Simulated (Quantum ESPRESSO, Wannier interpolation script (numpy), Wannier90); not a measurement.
# Spin Hall response of 2H NiSe2 monolayer, part 2 of 3

Aim: the intrinsic spin Hall conductivity of 2H NiSe2 monolayer and its change with filling.

Quantum ESPRESSO and Wannier90; PBE, plane waves, spinors with spin–orbit coupling; Wannier interpolation.

So far. Step 3 (Relaxation): Over 16 geometries the lattice constant goes from 3.303 to 3.419 Å and the thickness between the outer atoms from 2.88 to 2.72 Å; the total force ends at 0.0065 eV/Å. Step 4 (The state with spin–orbit coupling): The run, held to time reversal, converged; its Fermi energy lies at 1.09 eV on this program's zero.

## 8. Wannier90

Level of this step: PBE plane-wave DFT on spinors with spin-orbit coupling, PseudoDojo norm-conserving fully relativistic potentials; Wannier functions (Wannier90).

The subspace is chosen for smoothness across the zone with the frozen states kept; with no localisation steps the functions are the projections of the trial orbitals on that subspace.

File w.win:

```
num_wann = 28
num_bands = 94
exclude_bands = 1-28
dis_win_max = 21.31
dis_froz_max = 4.09
dis_num_iter = 100
dis_conv_tol = 1e-7
dis_mix_ratio = 0.8
num_iter = 0
conv_tol = 1e-6
conv_window = 4
num_print_cycles = 50
guiding_centres = true
spinors = true
spn_formatted = true
write_u_matrices = true
begin projections
f=-0.000000,-0.000000,0.500000:s;d
f=0.333333,0.666667,0.584281:s;p
f=0.333333,0.666667,0.415719:s;p
end projections
begin unit_cell_cart
ang
 3.41866809 0.00000000 0.00000000
 -1.70933404 2.96065341 0.00000000
 0.00000000 0.00000000 16.16000000
end unit_cell_cart
begin atoms_frac
Ni -0.00000000 -0.00000000 0.50000000
Se 0.33333333 0.66666667 0.58428131
Se 0.33333333 0.66666667 0.41571869
end atoms_frac
mp_grid = 5 5 1
begin kpoints
 0.0000000000 0.0000000000 0.0000000000
 0.0000000000 0.2000000000 0.0000000000
 0.0000000000 0.4000000000 0.0000000000
 ... (the rest of the uniform mesh)
end kpoints
```

Launch:

```console
> OMP_NUM_THREADS=1 mpirun -n 4 wannier90.x w > wannier90.out
```

Log:

```text
[excerpt: banners, tables of k-points and intermediate centres left out]
                                    SYSTEM
                                    ------
                              Lattice Vectors (Ang)
                    a_1     3.418668   0.000000   0.000000
                    a_2    -1.709334   2.960653   0.000000
                    a_3     0.000000   0.000000  16.160000
                   Unit Cell Volume:     163.56330  (Ang^3)
                        Reciprocal-Space Vectors (Ang^-1)
                    b_1     1.837904   1.061115  -0.000000
                    b_2     0.000000   2.122229   0.000000
                    b_3     0.000000  -0.000000   0.388811
 *----------------------------------------------------------------------------*
 |   Site       Fractional Coordinate          Cartesian Coordinate (Ang)     |
 +----------------------------------------------------------------------------+
 | ni   1   0.00000   0.00000   0.50000   |    0.00000   0.00000   8.08000    |
 | se   1   0.33333   0.66667   0.58428   |   -0.00000   1.97377   9.44199    |
 | se   2   0.33333   0.66667   0.41572   |   -0.00000   1.97377   6.71801    |
 *----------------------------------------------------------------------------*
                                ------------
                                K-POINT GRID
                                ------------
             Grid size =  5 x  5 x  1      Total points =   25
 *---------------------------------- MAIN ------------------------------------*
 |  Number of Wannier Functions               :                28             |
 |  Number of Objective Wannier Functions     :                28             |
[... cut ...]
 | Iter  Delta Spread     RMS Gradient      Spread (Ang^2)            |<-- CONV
 +--------------------------------------------------------------------+<-- CONV
 Initial State
      0     0.366E+02     0.0000000000       36.5769365042             <-- CONV
 Final State
  WF centre and spread    1  ( -0.000167,  0.000096,  8.080000 )     1.94940685
  WF centre and spread    2  ( -0.000167,  0.000096,  8.080000 )     1.94940686
  WF centre and spread    3  (  0.000000, -0.000000,  8.080000 )     0.56027293
  WF centre and spread    4  (  0.000000, -0.000000,  8.080000 )     0.56027293
  WF centre and spread    5  ( -0.000000, -0.007021,  8.080000 )     0.52667646
  WF centre and spread    6  ( -0.000000, -0.007021,  8.080000 )     0.52667646
  WF centre and spread    7  ( -0.000000,  0.007065,  8.080000 )     0.52667711
  WF centre and spread    8  ( -0.000000,  0.007065,  8.080000 )     0.52667711
  WF centre and spread    9  (  0.000000, -0.019355,  8.080000 )     0.57851515
  WF centre and spread   10  (  0.000000, -0.019355,  8.080000 )     0.57851515
  WF centre and spread   11  ( -0.000001,  0.019367,  8.080000 )     0.57851298
  WF centre and spread   12  ( -0.000001,  0.019367,  8.080000 )     0.57851298
  WF centre and spread   13  ( -0.000017,  1.973779,  9.416523 )     1.15833123
  WF centre and spread   14  ( -0.000017,  1.973779,  9.416523 )     1.15833123
  WF centre and spread   15  ( -0.000008,  1.973774,  9.512751 )     1.87988476
  WF centre and spread   16  ( -0.000008,  1.973774,  9.512751 )     1.87988477
  WF centre and spread   17  (  0.000003,  1.984092,  9.380812 )     1.87300325
  WF centre and spread   18  (  0.000003,  1.984092,  9.380812 )     1.87300325
  WF centre and spread   19  ( -0.000006,  1.963122,  9.380831 )     1.87298407
  WF centre and spread   20  ( -0.000006,  1.963122,  9.380831 )     1.87298409
  WF centre and spread   21  ( -0.000017,  1.973779,  6.743477 )     1.15833124
  WF centre and spread   22  ( -0.000017,  1.973779,  6.743477 )     1.15833123
  WF centre and spread   23  ( -0.000008,  1.973774,  6.647249 )     1.87988478
  WF centre and spread   24  ( -0.000008,  1.973774,  6.647249 )     1.87988477
  WF centre and spread   25  (  0.000003,  1.984092,  6.779188 )     1.87300330
  WF centre and spread   26  (  0.000003,  1.984092,  6.779188 )     1.87300327
  WF centre and spread   27  ( -0.000006,  1.963122,  6.779169 )     1.87298411
  WF centre and spread   28  ( -0.000006,  1.963122,  6.779169 )     1.87298411
  Sum of centres and spreads ( -0.000451, 31.579370,226.240000 )    36.57693644
         Spreads (Ang^2)       Omega I      =    26.262614095
        ================       Omega D      =     0.018923644
                               Omega OD     =    10.295398765
    Final Spread (Ang^2)       Omega Total  =    36.576936504
 Writing checkpoint file w.chk... done
 *---------------------------------------------------------------------------*
 |                               PLOTTING                                    |
 *---------------------------------------------------------------------------*
 All done: wannier90 exiting
```

Numbers from this step:

* gauge-invariant spread: 26.26 Å²
* diagonal spread: 0.01892 Å²
* off-diagonal spread: 10.30 Å²
* total spread: 36.58 Å²

## 9. Check of the interpolation

Before any sum the model is held against the path.

File w.win:

```
(the same file with)
geninterp = true
```

Launch:

```console
> OMP_NUM_THREADS=1 postw90.x w > geninterp.out
```

Log:

```text
[excerpt: banners, tables of k-points and intermediate centres left out]
                                    SYSTEM
                                    ------
                              Lattice Vectors (Ang)
                    a_1     3.418668   0.000000   0.000000
                    a_2    -1.709334   2.960653   0.000000
                    a_3     0.000000   0.000000  16.160000
                   Unit Cell Volume:     163.56330  (Ang^3)
                        Reciprocal-Space Vectors (Ang^-1)
                    b_1     1.837904   1.061115  -0.000000
                    b_2     0.000000   2.122229   0.000000
                    b_3     0.000000  -0.000000   0.388811
 *----------------------------------------------------------------------------*
 |   Site       Fractional Coordinate          Cartesian Coordinate (Ang)     |
 +----------------------------------------------------------------------------+
 | ni   1   0.00000   0.00000   0.50000   |    0.00000   0.00000   8.08000    |
 | se   1   0.33333   0.66667   0.58428   |   -0.00000   1.97377   9.44199    |
 | se   2   0.33333   0.66667   0.41572   |   -0.00000   1.97377   6.71801    |
 *----------------------------------------------------------------------------*
 *-------------------------------- POSTW90 -----------------------------------*
 |  Number of Wannier Functions               :                28             |
 |  Number of electrons per state             :                 1             |
 |  Scissor shift applied to conduction bands :             0.000             |
 |  Number of valence bands                   :       not defined             |
 |  Fermi energy (eV)                         :             0.000             |
 |  Output verbosity (1=low, 5=high)          :                 1             |
[... cut ...]
 *----------------------------------------------------------------------------*
 *----------------------------------------------------------------------------*
 *------------------------Generic Band Interpolation--------------------------*
 |  Compute Properties at given k-points      :                 T             |
 |  Calculate band gradients                  :                 F             |
 |  Write data into a single file             :                 T             |
 *----------------------------------------------------------------------------*
 *---------------------------------- K-MESH ----------------------------------*
 +----------------------------------------------------------------------------+
 |                    Distance to Nearest-Neighbour Shells                    |
 |                    ------------------------------------                    |
 |          Shell             Distance (Ang^-1)          Multiplicity         |
 |          -----             -----------------          ------------         |
 +----------------------------------------------------------------------------+
 | The b-vectors are chosen automatically                                     |
 | The following shells are used:                       1,  2                 |
 +----------------------------------------------------------------------------+
 |                        Shell   # Nearest-Neighbours                        |
 |                        -----   --------------------                        |
 |                          1               2                                 |
 |                          2               6                                 |
 +----------------------------------------------------------------------------+
 | Completeness relation is fully satisfied [Eq. (B1), PRB 56, 12847 (1997)]  |
 +----------------------------------------------------------------------------+
 |                  b_k Vectors (Ang^-1) and Weights (Ang^2)                  |
 |                  ----------------------------------------                  |
 |            No.         b_k(x)      b_k(y)      b_k(z)        w_b           |
 |            ---        --------------------------------     --------        |
 +----------------------------------------------------------------------------+
 |                           b_k Directions (Ang^-1)                          |
 |                           -----------------------                          |
 |            No.           x           y           z                         |
 |            ---        --------------------------------                     |
 +----------------------------------------------------------------------------+
 Reading restart information from file w.chk :
 written on   at 00:22:08 ... done
 *---------------------------------------------------------------------------*
 |                      Generic Band Interpolation routines                  |
 *---------------------------------------------------------------------------*
 |                                All done.                                  |
 *---------------------------------------------------------------------------*
 *===========================================================================*
 *===========================================================================*
 All done: postw90 exiting
```

Wannier model against the run's bands. The electronic bands at the labelled points (eV, zero at the Fermi level; # counts the bands kept):

| point | #15 | #16 | #17 | #18 | #19 | #20 | #21 | #22 |
| --- | --- | --- | --- | --- | --- | --- | --- | --- |
| Γ | 0.86 | 0.86 | 1.02 | 1.02 | 1.02 | 1.02 | 1.36 | 1.36 |
| halfway | -0.79 | -0.79 | -0.22 | -0.22 | 0.15 | 0.15 | 1.15 | 1.16 |
| M | -1.48 | -1.48 | -1.18 | -1.18 | 1.10 | 1.10 | 1.17 | 1.17 |
| halfway | -1.82 | -1.73 | -1.01 | -0.88 | 0.29 | 0.33 | 1.26 | 1.28 |
| K | -2.03 | -1.89 | -0.93 | -0.77 | -0.23 | -0.21 | 1.38 | 1.40 |
| halfway | -0.97 | -0.93 | -0.69 | -0.64 | 0.06 | 0.12 | 0.97 | 0.97 |
| Γ | 0.86 | 0.86 | 1.02 | 1.02 | 1.02 | 1.02 | 1.36 | 1.36 |

The same for DFT:

| point | #15 | #16 | #17 | #18 | #19 | #20 | #21 | #22 |
| --- | --- | --- | --- | --- | --- | --- | --- | --- |
| Γ | 0.86 | 0.86 | 1.02 | 1.02 | 1.02 | 1.02 | 1.36 | 1.36 |
| M | -1.48 | -1.48 | -1.19 | -1.19 | 1.11 | 1.11 | 1.19 | 1.19 |
| K | -2.03 | -1.88 | -0.92 | -0.76 | -0.19 | -0.16 | 1.36 | 1.39 |
| Γ | 0.86 | 0.86 | 1.02 | 1.02 | 1.02 | 1.02 | 1.36 | 1.36 |

Numbers from this step:

- miss along the path near the Fermi energy, r.m.s.: 0.0145 eV
- miss along the path near the Fermi energy, largest: 0.0528 eV

(Continued in part 3 of 3.)

[Logs and program files are shortened in this print: banners, set-up blocks, solver, clock and traceback lines can be left out without a mark of their own.]

[Logs are printed without paths, hosts, clocks, repeated set-up lines and the standing remarks that a program may print on its own settings, such as how far it seeks lower states.]

[Hosts, paths, dates, database ids (printed as entryN), source tags and the programs' standing remarks are cut or masked in the printed files.]

[Where a cell is said to come from a database of computed structures, the database is the Materials Project.]

[Lattice constants of own cells that a recipe calls measured were typed without a cited source.]

[This study's Quantum ESPRESSO runs used version 7.5.]
